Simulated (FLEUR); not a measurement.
## Collinear magnetic orders of NiO with FLEUR

Aim: find out whether NiO carries moments, and which collinear order costs least.

Main program and level: FLEUR MaX-R8.1; PBE with U = 6.9 eV, J = 0.9 eV on Ni d; all-electron FLAPW, Dirac cores, scalar-relativistic bands.

**1. The starting structure**

It takes space group Fm-3m (No. 225, cubic). The conventional cell has a = 4.172 Å, b = 4.172 Å, c = 4.172 Å, α = 90.00°, β = 90.00°, γ = 90.00°. Nearest to Ni lie 6 O at 2.09 Å. Nearest to O lie 6 Ni at 2.09 Å. Farther neighbours and most contacts between anions are not listed.

Coordinates:

```
Ni O
1.0
     0.00000    2.08590    2.08590
     2.08590    0.00000    2.08590
     2.08590    2.08590    0.00000
Ni O
1 1
Direct
  0.00000 0.00000 0.00000
  0.50000 0.50000 0.50000
```

**2. Run 1 (ferro +)**

The parallel start comes first: it shows whether parallel moments hold. The U counters the self-interaction that shrinks the moments of a localised shell.

inpgen writes inp.xml from crystal.txt; cutoffs, mixing, functional, smearing and local orbitals are then set in the file. The k list default-1 (kpts.xml, not shown) is a Γ-centred 8×8×8 mesh; where the ranks do not divide the number of points, some are split in two of half the weight.

File inp.xml:

```
<?xml version="1.0" encoding="UTF-8" standalone="no"?>
<fleurInput fleurInputVersion="0.39">
   <comment>
      NiO
   </comment>
   <calculationSetup>
      <cutoffs Kmax="4.32" Gmax="13.0" GmaxXC="13.0" numbands="0"/>
      <scfLoop itmax="130" minDistance="0.0001" maxIterBroyd="15" imix="Anderson" alpha="0.05" precondParam="0.0" spinf="2.0" sdNocoIR="T"/>
      <coreElectrons ctail="T" frcor="F" kcrel="1" coretail_lmax="0"/>
      <xcFunctional name="pbe" relativisticCorrections="F"/>
      <magnetism jspins="2"/>
      <soc l_soc="F" theta="0.0" phi="0.0" spav="F"/>
      <expertModes spex="0" secvar="F"/>
      <geometryOptimization l_f="F" forcealpha="1.0" forcemix="BFGS" epsdisp="0.00001" epsforce="0.00001"/>
      <ldaU l_linMix="F" mixParam="0.05" spinf="1.0"/>
   </calculationSetup>
   <cell>
      <bzIntegration valenceElectrons="24.0" mode="hist" fermiSmearingEnergy="0.00183747">
         <kPointListSelection listName="default-1"/>
         <xi:include xmlns:xi="http://www.w3.org/2001/XInclude" href="kpts.xml"> </xi:include>
      </bzIntegration>
      <xi:include xmlns:xi="http://www.w3.org/2001/XInclude" href="sym.xml"> </xi:include>
      <bulkLattice scale="1.0">
         <bravaisMatrix>
            <row-1>    0.0000000000000000     3.9417828250996005     3.9417828250996005</row-1>
            <row-2>    3.9417828250996005     0.0000000000000000     3.9417828250996005</row-2>
            <row-3>    3.9417828250996005     3.9417828250996005     0.0000000000000000</row-3>
         </bravaisMatrix>
      </bulkLattice>
   </cell>
   <atomSpecies>
      <species name="Nickel (Ni2.000" element="Ni" atomicNumber="28">
         <mtSphere radius="2.46" gridPoints="813" logIncrement="0.015"/>
         <atomicCutoffs lmax="10" lnonsphr="8"/>
         <electronConfig flipSpins="F">
            <coreConfig>(1s1/2) (2s1/2) (2p1/2) (2p3/2)</coreConfig>
            <valenceConfig>(3s1/2) (3p1/2) (3p3/2) (4s1/2) (3d3/2) (3d5/2)</valenceConfig>
            <stateOccupation state="(3d3/2)" spinUp="2.0" spinDown="1.2"/>
            <stateOccupation state="(3d5/2)" spinUp="3.0" spinDown="1.8"/>
         </electronConfig>
         <energyParameters s="4" p="4" d="3" f="4"/>
         <ldaU l="2" U="6.9" J="0.9" l_amf="F"/>
         <lo type="SCLO" l="0" n="3" eDeriv="0"/>
         <lo type="SCLO" l="1" n="3" eDeriv="0"/>
      </species>
      <species name="Oxygen (O)" element="O" atomicNumber="8">
         <mtSphere radius="1.39" gridPoints="461" logIncrement="0.023"/>
         <atomicCutoffs lmax="6" lnonsphr="4"/>
         <electronConfig flipSpins="F">
            <coreConfig>(1s1/2)</coreConfig>
            <valenceConfig>(2s1/2) (2p1/2) (2p3/2)</valenceConfig>
            <stateOccupation state="(2p1/2)" spinUp="0.666667" spinDown="0.666667"/>
            <stateOccupation state="(2p3/2)" spinUp="1.333333" spinDown="1.333333"/>
         </electronConfig>
         <energyParameters s="2" p="2" d="3" f="4"/>
      </species>
   </atomSpecies>
   <atomGroups>
      <atomGroup species="Nickel (Ni2.000">
         <relPos label="                   1">.0000000000 .0000000000 .0000000000</relPos>
         <force calculate="T" relaxXYZ="TTT"/>
      </atomGroup>
      <atomGroup species="Oxygen (O)">
         <relPos label="                   2">1.000/2.000 1.000/2.000 1.000/2.000</relPos>
         <force calculate="T" relaxXYZ="TTT"/>
      </atomGroup>
   </atomGroups>
   <output dos="F" band="F" slice="F">
      <bandDOS minEnergy="-.5*Htr" maxEnergy="0.5*Htr" sigma="0.015" storeEVData="T"/>
      <plotting iplot="0" polar="F">
         <plot TwoD="T" vec1="  1.0  0.0  0.0" vec2="  0.0  1.0  0.0" vec3="  0.0  0.0  1.0" zero="  0.0  0.0  0.0" file="plot"/>
      </plotting>
      <moessbauerParams electricFieldGradient="F" isomerShift="T" coreHyperfine="T" valenceHyperfine="T"/>
   </output>
</fleurInput>
```

File crystal.txt:

```
NiO
&input film=F cartesian=F /
0.00000000000  2.08590164140  2.08590164140
2.08590164140  0.00000000000  2.08590164140
2.08590164140  2.08590164140  0.00000000000
1.8897261246
1.0 1.0 1.0

2
28 0.00000000000  0.00000000000  0.00000000000 : 2.000
8 0.50000000000  0.50000000000  0.50000000000

&kpt div1=8 div2=8 div3=8 gamma=T /
```

Run with:

```sh
> OMP_NUM_THREADS=1 inpgen -f crystal.txt > inpgen.log  # inp.xml is then edited as shown
> OMP_NUM_THREADS=1 mpirun -n 4 fleur_MPI > fleur.log
```

What it wrote:

```text
Welcome to FLEUR        (www.flapw.de)
      MaX-Release 8.1          (www.max-centre.eu)

 ========== k-point set info ==========
 Selected k-point list: default-1
 k-point list type: mesh
 0 x 0 x 0
 Number of k points: 32

 ------------Calculation Setup---------------------------
 Number of MPI-tasks      :            4
 Number of PE/node        :            4
 Number of OMP-threads    :            1
 k-points in parallel     :            4
 pe's per k-point         :            1
 No of k-point loops      :            8
 Eigenvalue solver        :       lapack
 Number of basis functions:          188
 Approximate size of matrices (H+S) per k-point:         0.001 GB
 --------------------------------------------------------
 no density matrix found ... skipping LDA+U
 [... lines of the core solver left out ...]
 Reset of history
 Iteration:     1   Distance:      29.52815882 me/bohr^3
 [... lines of the core solver left out ...]
 Iteration:     2   Distance:      39.69295631 me/bohr^3
 [... lines of the core solver left out ...]
 Iteration:     3   Distance:      36.93857024 me/bohr^3
 [... lines of the core solver left out ...]
 Iteration:     4   Distance:      20.61941185 me/bohr^3
 [... lines of the core solver left out ...]
 Iteration:     5   Distance:       9.34163105 me/bohr^3
 [... lines of the core solver left out ...]
 Iteration:     6   Distance:       8.47652677 me/bohr^3
 [... lines of the core solver left out ...]
 Iteration:     7   Distance:       1.47201289 me/bohr^3
 [... lines of the core solver left out ...]
 Iteration:     8   Distance:       1.20183755 me/bohr^3
 [... lines of the core solver left out ...]
 Iteration:     9   Distance:       0.32590191 me/bohr^3
 [... lines of the core solver left out ...]
 Iteration:    10   Distance:       0.33247343 me/bohr^3
 [... lines of the core solver left out ...]
 Iteration:    11   Distance:       0.09300546 me/bohr^3
 [... lines of the core solver left out ...]
[... rest left out ...]

--- out.xml (last complete iteration) ---
<iteration numberForCurrentRun="   19" overallNumber="   19">
         <energyParameters units="Htr">
            <atomicEP atomType="1" spin="1" branch="4s" branchLowest="-3.53" branchHighest="1.30" value="0.2009735188"/>
            <atomicEP atomType="1" spin="1" branch="4p" branchLowest="-2.07" branchHighest="1.85" value="0.3502084498"/>
            <atomicEP atomType="1" spin="1" branch="3d" branchLowest="-9.99" branchHighest="0.27" value="0.2069982342"/>
            <atomicEP atomType="1" spin="1" branch="4f" branchLowest="-9.99" branchHighest="3.22" value="0.6758142638"/>
            <loAtomicEP atomType="1" spin="1" branch="3s" branchLowest="-35.49" branchHighest="-3.53" value="-3.5340916362"/>
            <loAtomicEP atomType="1" spin="1" branch="3p" branchLowest="-30.44" branchHighest="-2.07" value="-2.0785156227"/>
            <atomicEP atomType="2" spin="1" branch="2s" branchLowest="-18.28" branchHighest="0.98" value="-0.4318993036"/>
            <atomicEP atomType="2" spin="1" branch="2p" branchLowest="-9.99" branchHighest="1.33" value="-0.0002159515"/>
            <atomicEP atomType="2" spin="1" branch="3d" branchLowest="-9.99" branchHighest="6.23" value="0.2664940044"/>
            <atomicEP atomType="2" spin="1" branch="4f" branchLowest="-9.99" branchHighest="10.80" value="0.4265390318"/>
            <atomicEP atomType="1" spin="2" branch="4s" branchLowest="-3.45" branchHighest="1.34" value="0.2028732396"/>
            <atomicEP atomType="1" spin="2" branch="4p" branchLowest="-1.99" branchHighest="1.89" value="0.3472400472"/>
            <atomicEP atomType="1" spin="2" branch="3d" branchLowest="-9.99" branchHighest="0.35" value="0.2727141067"/>
            <atomicEP atomType="1" spin="2" branch="4f" branchLowest="-9.99" branchHighest="3.26" value="0.6697702769"/>
            <loAtomicEP atomType="1" spin="2" branch="3s" branchLowest="-35.45" branchHighest="-3.45" value="-3.4507607313"/>
            <loAtomicEP atomType="1" spin="2" branch="3p" branchLowest="-30.41" branchHighest="-1.99" value="-1.9972012408"/>
            <atomicEP atomType="2" spin="2" branch="2s" branchLowest="-18.28" branchHighest="1.00" value="-0.4204709332"/>
            <atomicEP atomType="2" spin="2" branch="2p" branchLowest="-9.99" branchHighest="1.35" value="0.0084608509"/>
            <atomicEP atomType="2" spin="2" branch="3d" branchLowest="-9.99" branchHighest="6.25" value="0.2730473094"/>
            <atomicEP atomType="2" spin="2" branch="4f" branchLowest="-9.99" branchHighest="10.81" value="0.4330845446"/>
         </energyParameters>
         <bandgap value="2.6768916563" units="eV"/>
         <sumValenceSingleParticleEnergies value="-17.8987380271" units="Htr"/>
         <FermiEnergy value="0.2909936756" units="Htr"/>
         <valenceDensity>
            <mtCharges spin="1">
               <mtCharge atomType="1" total="9.5604749" s="1.2034045" p="3.2585997" d="5.0153772" f="0.0578650"/>
               <mtCharge atomType="2" total="2.3152538" s="0.6946924" p="1.6165249" d="0.0034838" f="0.0004597"/>
            </mtCharges>
            <mtCharges spin="2">
               <mtCharge atomType="1" total="7.7538188" s="1.1906007" p="3.2444904" d="3.2413199" f="0.0546579"/>
               <mtCharge atomType="2" total="2.1545865" s="0.6762836" p="1.4760211" d="0.0018997" f="0.0003178"/>
            </mtCharges>
            <spinDependentCharge spin="1" total="13.0000000" interstitial="1.1242713" mtSpheres="11.8757287"/>
            <spinDependentCharge spin="2" total="11.0000000" interstitial="1.0915948" mtSpheres="9.9084052"/>
            <totalCharge value="24.0000000000"/>
         </valenceDensity>
         <allElectronCharges>
            <spinDependentCharge spin="1" total="19.0000043" interstitial="1.1242718" mtSpheres="17.8757326"/>
            <spinDependentCharge spin="2" total="16.9999957" interstitial="1.0915953" mtSpheres="15.9084004"/>
            <totalCharge value="35.9999999993"/>
         </allElectronCharges>
         <magneticMomentsInMTSpheres units="muBohr">
            <globalMagMoment atomType="1" vec="0.00000   0.00000   1.80666"/>
            <localMagMoment atomType="1" vec="0.00000   0.00000   1.80666"/>
            <globalMagMoment atomType="2" vec="0.00000   0.00000   0.16067"/>
            <localMagMoment atomType="2" vec="0.00000   0.00000   0.16067"/>
         </magneticMomentsInMTSpheres>
         <moessbauerParams unitsHFF="kG" unitsIS="e/bohr^3" unitsEFG="Htr/bohr^2">
            <coreHyperfineField atomType="1" hffTotal="-557.62333" isTotal="19434.22715">
               <shell n="1" l="0" hff="-8.24807" isomerShift="17717.33627"/>
               <shell n="2" l="0" hff="-551.21499" isomerShift="1705.82742"/>
               <shell n="2" l="1" hff="1.83974" isomerShift="11.06345"/>
            </coreHyperfineField>
            <coreHyperfineField atomType="2" hffTotal="-19.82508" isTotal="305.29689">
               <shell n="1" l="0" hff="-19.82508" isomerShift="305.29689"/>
            </coreHyperfineField>
            <isomerShift atomType="1" nucleusRadius="0.0000918" averageDensity="19688.92881"/>
            <isomerShift atomType="2" nucleusRadius="0.0000595" averageDensity="320.23964"/>
         </moessbauerParams>
         <totalEnergy value="    -1596.0095948672" units="Htr">
            <sumOfEigenvalues value="     -910.2899158089">
               <coreElectrons value="-892.3911777819"/>
               <valenceElectrons value="-17.8987380271"/>
            </sumOfEigenvalues>
            <densityCoulombPotentialIntegral value="-2435.9768069891"/>
            <densityEffectivePotentialIntegral value="-2529.6417406512"/>
            <chargeDenXCDenIntegral value="-72.1878248386"/>
            <FockExchangeEnergyValence value="0.0000000000"/>
            <FockExchangeEnergyCore value="0.0000000000"/>
            <atomTypeDependentContributions atomType="1">
               <electronNucleiInteractionDifferentMTs value="1825.9019874429"/>
               <MadelungTerm value="-8.7173281379"/>
            </atomTypeDependentContributions>
            <atomTypeDependentContributions atomType="2">
               <electronNucleiInteractionDifferentMTs value="86.2679105873"/>
               <MadelungTerm value="-5.1888214156"/>
            </atomTypeDependentContributions>
            <dftUCorrection value="-0.8908562074"/>
            <tkbTimesEntropy value="0.0000000000"/>
            <freeEnergy value="-1596.0095948672"/>
            <extrapolationTo0K value="-1596.0095948672"/>
         </totalEnergy>
         <ldaUDensityMatrix>
            <densityMatrixFor spin="1" atomType="1" uIndex="1" l="2" U="6.90000000" J="0.90000000">
               (+1.00816,+0.00000) (+0.00000,+0.00000) (+0.00000,+0.00000) (+0.00000,+0.00000) (+0.02541,+0.00000)
               (+0.00000,+0.00000) (+0.98274,+0.00000) (+0.00000,+0.00000) (+0.00000,+0.00000) (+0.00000,+0.00000)
               (+0.00000,+0.00000) (+0.00000,+0.00000) (+1.03357,+0.00000) (+0.00000,+0.00000) (+0.00000,+0.00000)
               (+0.00000,+0.00000) (+0.00000,+0.00000) (+0.00000,+0.00000) (+0.98274,+0.00000) (+0.00000,+0.00000)
               (+0.02541,+0.00000) (+0.00000,+0.00000) (+0.00000,+0.00000) (+0.00000,+0.00000) (+1.00816,+0.00000)
            </densityMatrixFor>
            <densityMatrixFor spin="2" atomType="1" uIndex="1" l="2" U="6.90000000" J="0.90000000">
               (+0.56533,+0.00000) (+0.00000,+0.00000) (+0.00000,+0.00000) (+0.00000,+0.00000) (-0.41468,+0.00000)
               (+0.00000,+0.00000) (+0.98001,+0.00000) (+0.00000,+0.00000) (+0.00000,+0.00000) (+0.00000,+0.00000)
               (+0.00000,+0.00000) (+0.00000,+0.00000) (+0.15065,+0.00000) (+0.00000,+0.00000) (+0.00000,+0.00000)
               (+0.00000,+0.00000) (+0.00000,+0.00000) (+0.00000,+0.00000) (+0.98001,+0.00000) (+0.00000,+0.00000)
               (-0.41468,+0.00000) (+0.00000,+0.00000) (+0.00000,+0.00000) (+0.00000,+0.00000) (+0.56533,+0.00000)
            </densityMatrixFor>
         </ldaUDensityMatrix>
         <ldaUDensityMatrixConvergence>
            <distance spin="1" distance="0.000000"/>
            <distance spin="2" distance="0.000000"/>
         </ldaUDensityMatrixConvergence>
         <densityConvergence units="me/bohr^3">
            <chargeDensity spin="1" distance="0.0000303725"/>
            <chargeDensity spin="2" distance="0.0000505402"/>
            <overallChargeDensity distance="0.0000722773"/>
            <spinDensity distance="0.0000415885"/>
         </densityConvergence>
      </iteration>
```

It took 11 s on 4 MPI ranks of Arm Neoverse V1, shared host; peak memory 0.19 GiB; 45 s of CPU time.

Numbers from this step:

```yaml
free_energy: -43429.6335 eV
program_s_band_gap_on_this_mesh_in_a_metal_only_a_level_spacing: 2.677 eV
magnetization: 2 μB
final_state: ferromagnetic
largest_moment: 1.807 μB
```

After 19 cycles the largest moment stands at 1.81 μB.

(Part 1 of 3 ends here.)

[Logs and program files are shortened in this print: banners, set-up blocks, solver, clock and traceback lines can be left out without a mark of their own.]

[Logs are printed without paths, hosts, clocks, repeated set-up lines and the standing remarks that a program may print on its own settings, such as how far it seeks lower states.]

[Hosts, paths, dates, database ids (printed as entryN), source tags and the programs' standing remarks are cut or masked in the printed files.]

[Where a cell is said to come from a database of computed structures, the database is the Materials Project.]
